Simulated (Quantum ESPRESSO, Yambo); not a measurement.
# Quasiparticle gap of PdS2 (1T monolayer) in Yambo, part 3 of 3

How does a plane-wave GW calculation on PdS2 (1T monolayer) run from the first input to the gap?

Quantum ESPRESSO 7.5 and Yambo 5.3.0; PBE and many-body steps on it, plane waves. Known limits of the many-body steps: not at the basis limit; no spin polarisation; d states lean on the start; no spin-orbit coupling.

So far. Step 3 (Bands along the symmetry lines): The gap is 1.241 eV, as in the run before at this level. Step 4 (Empty states on the mesh, 6×6×1 mesh, 127 bands): On this mesh the gap is 1.504 eV. The earlier step found 1.241 eV, so this mesh misses an edge.

In doubt: a PseudoDojo file used here is known to give poor structures and forces, which bears on pressures, cells, forces and phonons.

### Step 6. Screening and self-energy, 6×6×1 mesh, 127 bands, screening to 142.9 eV

G0W0 replaces the xc potential by the self-energy, built once from these orbitals. Only a window of levels is corrected, while the sums run over the empty bands that the input names.

This step: G0W0 on PBE, plane waves, norm-conserving pseudopotentials.

File gw1.in:

```
HF_and_locXC
gw0
dyson
ppa
em1d
rim_cut
rim_w
RandQpts= 3000000
RandGvec= 100 RL
CUTGeo= "slab z"
RandGvecW= 9 RL
EXXRLvcs= 74 Ry
VXCRLvcs= 296 Ry
Chimod= "HARTREE"
% BndsRnXp
 1 | 127 |
%
NGsBlkXp= 10.5 Ry
% LongDrXp
 1 | 1 | 0 |
%
% GbndRnge
 1 | 127 |
%
DysSolver= "n"
ExtendOut
PPAPntXp= 27.21138 eV
% QPkrange
 1 | 7 | 10 | 17 |
%
```

Run with:

```console
> OMP_NUM_THREADS=1 mpirun -n 4 yambo -F gw1.in -J gw1 -C gw1 > gw1.log
```

The log of the run:

```text
 Yambo, version 5.3.0

 [02] CORE Variables Setup
 =========================

  [... cell, symmetries and grids as in the set-up ...]

  [02.05] Energies & Occupations
  ==============================

  [X] === General ===
  [X] Electronic Temperature                        :  0.000000  0.000000 [eV K]
  [X] Bosonic    Temperature                        :  0.000000  0.000000 [eV K]
  [X] Finite Temperature mode                       : no
  [X] El. density                                   :  0.18323E+24 [cm-3]
  [X] Fermi Level                                   : -1.174310 [eV]

  [X] === Gaps and Widths ===
  [X] Conduction Band Min                           :  1.503931 [eV]
  [X] Valence Band Max                              :  0.000000 [eV]
  [X] Filled Bands                                  :  15
  [X] Empty Bands                                   :   16  127
  [X] Direct Gap                                    :  1.601888 [eV]
  [X] Direct Gap localized at k                     :  2
  [X] Indirect Gap                                  :  1.503931 [eV]
  [X] Indirect Gap between kpts                     :  1  2
  [X] Last valence band width                       :  1.252275 [eV]
  [X] 1st conduction band width                     :  1.047930 [eV]

 [03] Transferred momenta grid and indexing
 ==========================================

 IBZ Q-points                                      :   7
 BZ  Q-points                                      :   36

 K/Q-points units:
 rlu = crystal or reduced units; cc = cartesian coordinates; iku = interal k-units

 Q [1]          [rlu]:  0.000000  0.000000  0.000000
 Q [2]          [rlu]: -0.38927E-16  0.16667       0.0000
 Q [3]          [rlu]: -0.77854E-16  0.33333       0.0000
 Q [4]          [rlu]:  0.11678E-15 -0.50000       0.0000
 Q [5]          [rlu]:  0.166667  0.166667  0.000000
 Q [6]          [rlu]:  0.166667  0.333333  0.000000
 Q [7]          [rlu]:  0.333333  0.333333  0.000000

 [04] Coloumb potential Random Integration (RIM)
 ===============================================

 Performing RIM of v_slab

  [04.01] RIM initialization
  ==========================

  * Diagonal components only detected *

  8 x (sBL volume)        :  0.049890 [a.u.]
  sBZ random points       :  3000000
  Points outside the sBZ  :  24000829
  RL volume               :  0.224505 [a.u.]
  Integrated volume       :  0.224497 [a.u.]

  [04.02] RIM integrals
  =====================

  Gamma point sphere radius             :  0.042321 [a.u.]
  Points outside the sphere             :  2398884
  [Int_sBZ(q=0) 1/q^2]*(Vol_sBZ)^(-1/3) =:  7.540131
                                 should be <:  7.795600

  Summary of Coulomb integrals for non-metallic bands |Q|[au] RIM/Bare

  Q [1] 0.100000E-4 0.967229 * Q [2] 0.180240 1.021878
  Q [5] 0.312185 1.031273 * Q [3] 0.360480 1.027304
  Q [6] 0.476871 1.018638 * Q [4] 0.540720 1.015160
  Q [7] 0.624370 1.011481
  Non-periodic chartesian directions : none
  Optical renormalization            :  28.34589 [au]
  Polarizability dimension           : length

 [05] Coloumb potential CutOffslab
 =================================

 Cut directionsZ
 Slab Cutoff:Z
 Symmetry test passed : yes

 [06] Dipoles
 ============

  [06.01] Setup: observables and procedures
  =========================================

  [WARNING] [x,Vnl] slows the Dipoles computation. To neglect it rename the ns.kb_pp file

 [07] Dynamic Dielectric Matrix (PPA)
 ====================================

 [WR./gw1//ndb.pp]---------------------------------------------------------------
  Brillouin Zone Q/K grids (IBZ/BZ)                :    7   36    7   36
  RL vectors                                       :  14339 [WF]
  Coulomb cutoff potential                         : slab z
  Electronic Temperature                           :  0.000000 [K]
  Bosonic    Temperature                           :  0.000000 [K]
  PPA    diel. fun.  energies                      : Perdew, Burke & Ernzerhof(X)+Perdew, Burke & Ernzerhof(C)
  wavefunctions                                    : Perdew, Burke & Ernzerhof(X)+Perdew, Burke & Ernzerhof(C)
  Global Gauge                                     : length
  X matrix size                                    :   617
  X band range                                     :    1  127
  X e/h energy range                               : -1.000000 -1.000000 [eV]
  X Time ordering                                  : R
  X Hxc Kernel                                     : HARTREE
  X Drude frequency                                :  0.000000  0.000000
  X poles                                          :  100.0000 [o/o]
  RL vectors in the sum                            :  14339
  [r,Vnl] included                                 : yes
  Field direction                                  :  0.707107E-5  0.707107E-5   0.00000
  BZ energy Double Grid                            : no
  BZ energy DbGd points                            : 0
  BZ Q point size factor                           : -1.000000
  X Optical Averaged directions                    : none

 [08] Local Exchange-Correlation + Non-Local Fock
 ================================================

 [VXC] Plane waves :   95135
 [EXS] Plane waves :  11867

 QP @ state[ 1 ] K range:   1   7
 QP @ state[ 1 ] b range:  10  17

 [xc] Functional : Perdew, Burke & Ernzerhof(X)+Perdew, Burke & Ernzerhof(C)
 [xc] LIBXC used to calculate xc functional
  PP Number of Atomic Species                      :  2
  NLCC RL compoments                               :   95135
  PP Number of Atomic Species                      :  2
  NLCC RL compoments                               :   95135

 [xc] E_xc :  -17.07142 [Ha]
      E_xc :  -34.14285 [Ry]

  Local XC kind (lXC) : Perdew, Burke & Ernzerhof(X)+Perdew, Burke & Ernzerhof(C)
  Non-Local XC kind (nlXC) : Hartree-Fock

  Corrections @ K [1] :  [eV]
 <10|nlXC|10> = -28.26383 -0.90514E-18 <10|lXC|10> = -22.46089  0.000000
 <11|nlXC|11> = -28.26382 -0.71515E-17 <11|lXC|11> = -22.46089  0.37763E-15
 <12|nlXC|12> = -23.14161 -0.34954E-17 <12|lXC|12> = -18.73998  0.000000
 <13|nlXC|13> = -14.46847 -0.54156E-17 <13|lXC|13> = -12.14393  0.18882E-15
 <14|nlXC|14> = -15.62328 -0.33287E-17 <14|lXC|14> = -13.73771 -0.18882E-15
 <15|nlXC|15> = -15.62328 -0.23580E-17 <15|lXC|15> = -13.73771  0.18882E-15
 <16|nlXC|16> = -14.41204  0.19602E-17 <16|lXC|16> = -17.66253  0.000000
 <17|nlXC|17> = -14.41205 -0.14885E-17 <17|lXC|17> = -17.66252 -0.18882E-15

  Corrections @ K [2] :  [eV]
 <10|nlXC|10> = -25.80611  0.13992E-17 <10|lXC|10> = -20.46826  0.000000
 <11|nlXC|11> = -27.36254  0.10079E-16 <11|lXC|11> = -21.57348  0.37763E-15
[...]
Corrections @ K [3] :  [eV]
[...]
Corrections @ K [4] :  [eV]
[...]
Corrections @ K [5] :  [eV]
[...]
Corrections @ K [6] :  [eV]
[...]
Corrections @ K [7] :  [eV]
[...]
<13|nlXC|13> = -15.50341 -0.21595E-17 <13|lXC|13> = -12.62000 -0.47204E-16
 <14|nlXC|14> = -23.18888 -0.19009E-16 <14|lXC|14> = -18.93702 -0.47204E-16
 <15|nlXC|15> = -23.18888  0.30110E-17 <15|lXC|15> = -18.93703 -0.47204E-16
 <16|nlXC|16> = -13.68944 -0.42321E-18 <16|lXC|16> = -16.93046  0.000000
 <17|nlXC|17> = -13.68945  0.22871E-17 <17|lXC|17> = -16.93046  0.10621E-15

  [08.01] Hartree-Fock occupations report
  =======================================

  [Hartree-Fock] === General ===
  [Hartree-Fock] Electronic Temperature             :  0.000000  0.000000 [eV K]
  [Hartree-Fock] Bosonic    Temperature             :  0.000000  0.000000 [eV K]
  [Hartree-Fock] Finite Temperature mode            : no
  [Hartree-Fock] El. density                        :  0.18323E+24 [cm-3]
  [Hartree-Fock] Fermi Level                        : -1.174310 [eV]

  [Hartree-Fock] === Gaps and Widths ===
  [Hartree-Fock] Conduction Band Min                :  4.280001 [eV]
  [Hartree-Fock] Valence Band Max                   : -1.885561 [eV]
  [Hartree-Fock] Filled Bands                       :  15
  [Hartree-Fock] Empty Bands                        :   16  127
  [Hartree-Fock] Direct Gap                         :  6.701382 [eV]
  [Hartree-Fock] Direct Gap localized at k          :  2
  [Hartree-Fock] Indirect Gap                       :  6.165562 [eV]
  [Hartree-Fock] Indirect Gap between kpts          :  1  2
  [Hartree-Fock] Last valence band width            :  3.395242 [eV]
  [Hartree-Fock] 1st conduction band width          :  1.522343 [eV]

 [09] Dyson equation: Newton solver
 ==================================

  [09.01] RIM-W interpolation
  ===========================

  [WARNING] RIM-W works only for 2D semiconductors with slab cutoff
  Found compatible q grid: 2D
  q_min[ 1 ]:  0.16667      0.35488E-11   0.0000     [rlu]
   0.166667  0.083333  0.000000 [iku]
  q_min[ 2 ]:  0.38927E-16  0.16667       0.0000     [rlu]
   0.38927E-16  0.16667       0.0000     [iku]
  G-vectors :   9
  G-vectors loaded:   63
  Number of interpolated frequencies:  2

  Evaluating coefficients q = 0
  Evaluating coefficients q = 0

  [09.02] RIM-W integrals
  =======================

  8 x (sBL volume)        :  0.049890 [a.u.]
  sBZ random points       :  3000000
  Points outside the sBZ  :  24000829
  RL volume               :  0.224505 [a.u.]
  Integrated volume       :  0.224497 [a.u.]

  [09.03] RIM integrals
  =====================

  Comparison between head Wc = W - v averages: < Wc > [au] RIM-W/RIM

   < -Wc [Q = 1] > 0.400778E-1 0.614003E-4 * < -Wc [Q = 2] > 0.005645 0.005455
   < -Wc [Q = 3] > 0.100546E-2 0.984520E-3 * < -Wc [Q = 4] > 0.335823E-3 0.332295E-3
   < -Wc [Q = 5] > 0.001476 0.001440 * < -Wc [Q = 6] > 0.474055E-3 0.468288E-3
   < -Wc [Q = 7] > 0.217846E-3 0.215413E-3

  Comparison between head Wc = W - v averages: < Wc > [au] RIM-W/RIM

   < -Wc [G = 1,G`=0] > 0.400778E-1 0.614003E-4 * < -Wc [G = 2,G`=0] >-0.002362 0.000000
   < -Wc [G = 3,G`=0] >-0.002362 0.000000 * < -Wc [G = 4,G`=0] > 0.448968E-4  0.00000
   < -Wc [G = 5,G`=0] > 0.448563E-4  0.00000 * < -Wc [G = 6,G`=0] > 0.131895E-3  0.00000
   < -Wc [G = 7,G`=0] > 0.131931E-3  0.00000 * < -Wc [G = 8,G`=0] >-0.336751E-4  0.00000
   < -Wc [G = 9,G`=0] >-0.336752E-4  0.00000

 [10] G0W0 (W PPA)
 =================

 [  GW  ] Bands range     :    1  127
 [GW/PPA] G damping       :  0.100000 [eV]

 QP @ state[ 1 ] K range:   1   7
 QP @ state[ 1 ] b range:  10  17

  Sc/G bands                                       :    1  127
  Sc/G damping                                     :  0.100000 ev
  Sc bands terminator                              : no
  Sx RL components                                 :  11867

  QP @ state[ 1 ] K range                          :   1   7
  QP @ state[ 1 ] b range                          :  10  17
  GF energies kind                                 : Perdew, Burke & Ernzerhof(X)+Perdew, Burke & Ernzerhof(C)
  GF WF`s kind                                     : Perdew, Burke & Ernzerhof(X)+Perdew, Burke & Ernzerhof(C)
  Xs energies kind                                 : Perdew, Burke & Ernzerhof(X)+Perdew, Burke & Ernzerhof(C)
  Xs WF`s kind                                     : Perdew, Burke & Ernzerhof(X)+Perdew, Burke & Ernzerhof(C)

 [14] Game Over & Game summary
```

Numbers from this step:

```
G0W0 gap on the mesh                         : 2.656 eV
starting gap on the mesh                     : 1.504 eV
k of the valence top                         : 0, 0, 0
k of the conduction bottom                   : 0, 0.1667, 0
least direct G0W0 gap on the computed points : 2.686 eV
Z at the valence top                         : 0.7128
Z at the conduction bottom                   : 0.7187
```

The gap on the mesh goes from 1.50 eV to 2.66 eV, a correction of +1.15 eV. The start differs from the 1.24 eV found before because the two sample other k points.

Limits: finite bands, cutoff and mesh; no spin polarisation; d states lean on the start; no spin-orbit coupling. v1 is the top filled band, c1 the lowest empty one. The levels before and after the correction (eV, zero at the valence-band top of each column):

|  | conduction bottom | valence top |
| --- | --- | --- |
| Kohn-Sham | 1.50 | 0.00 |
| G0W0 | 2.66 | 0.00 |

|  | level | energy (eV) |
| --- | --- | --- |
| Kohn-Sham | Γ v4 | -0.909 |
| Kohn-Sham | Γ v3 | -0.528 |
| Kohn-Sham | Γ v2-v1 | 0.000 |
| Kohn-Sham | Γ c1-c2 | 2.552 |
| Kohn-Sham | (0 0.167 0) v4 | -1.497 |
| Kohn-Sham | (0 0.167 0) v3 | -0.282 |
| Kohn-Sham | (0 0.167 0) v2 | -0.141 |
| Kohn-Sham | (0 0.167 0) v1 | -0.098 |
| Kohn-Sham | (0 0.167 0) c1 | 1.504 |
| Kohn-Sham | (0 0.167 0) c2 | 2.307 |
| G0W0 | Γ v4 | -0.613 |
| G0W0 | Γ v3 | -0.642 |
| G0W0 | Γ v2-v1 | 0.000 |
| G0W0 | Γ c1-c2 | 3.775 |
| G0W0 | (0 0.167 0) v4 | -1.277 |
| G0W0 | (0 0.167 0) v3 | -0.120 |
| G0W0 | (0 0.167 0) v2 | -0.192 |
| G0W0 | (0 0.167 0) v1 | -0.030 |
| G0W0 | (0 0.167 0) c1 | 2.656 |
| G0W0 | (0 0.167 0) c2 | 3.480 |

### Step 7. Where the time went

Times are wall times on the hardware named with each run, good to a factor of about two.

| step | time | memory (GiB) |
| --- | --- | --- |
| ground state | 20 s | 0.52 |
| bands along the symmetry lines | 9.9 s | 0.39 |
| empty states on the mesh | 26 s | 0.8 |

### Step 8. What came out

| Property | Result |
| --- | --- |
| PBE gap | 1.24 eV, indirect |
| G0W0 gap on the mesh | 2.66 eV |
| G0W0 gap over the zone (rigid shift) | 2.39 eV |
| GW settings | 6×6×1 mesh, 127 bands, screening to 142.9 eV, Godby-Needs plasmon pole |
| known limits | not at the basis limit; no spin polarisation; d states lean on the start; no spin-orbit coupling |

In words: G0W0 moves the gap on the mesh from 1.50 eV to 2.66 eV (+1.15 eV), with Z of 0.71 and 0.72 at the edges. The mesh misses the band edges by 0.26 eV in all; a rigid shift gives 2.39 eV for the zone. The dearest step here is «screening and self-energy». Bands and cutoff are finite, so the gap is not at the basis limit. The miss can reach some tenths of an eV and take either sign; the mesh is an error of its own. A denser mesh or path gives a starting gap of 1.24 eV: the GW mesh misses a band edge, so its gaps are not the fundamental one. The runs have no spin polarisation. For a closed low-spin shell that is the natural state; where a d or f shell is open it is a constraint, and the gap is then not the crystal's own. With d states at the gap, one-shot GW leans hard on its start. The many-body steps are scalar-relativistic: spin-orbit coupling is not in them.

[Paths, hosts, dates, memory and timing lines, banners, echoed tables and standing remarks are left out of the program output.]

[Logs are printed without paths, hosts, clocks, repeated set-up lines and the standing remarks that a program may print on its own settings, such as how far it seeks lower states.]

[Runs of the session that timed out or met a known fault of the program may be left out.]

[Hosts, paths, dates, database ids (printed as entryN), source tags and the programs' standing remarks are cut or masked in the printed files.]
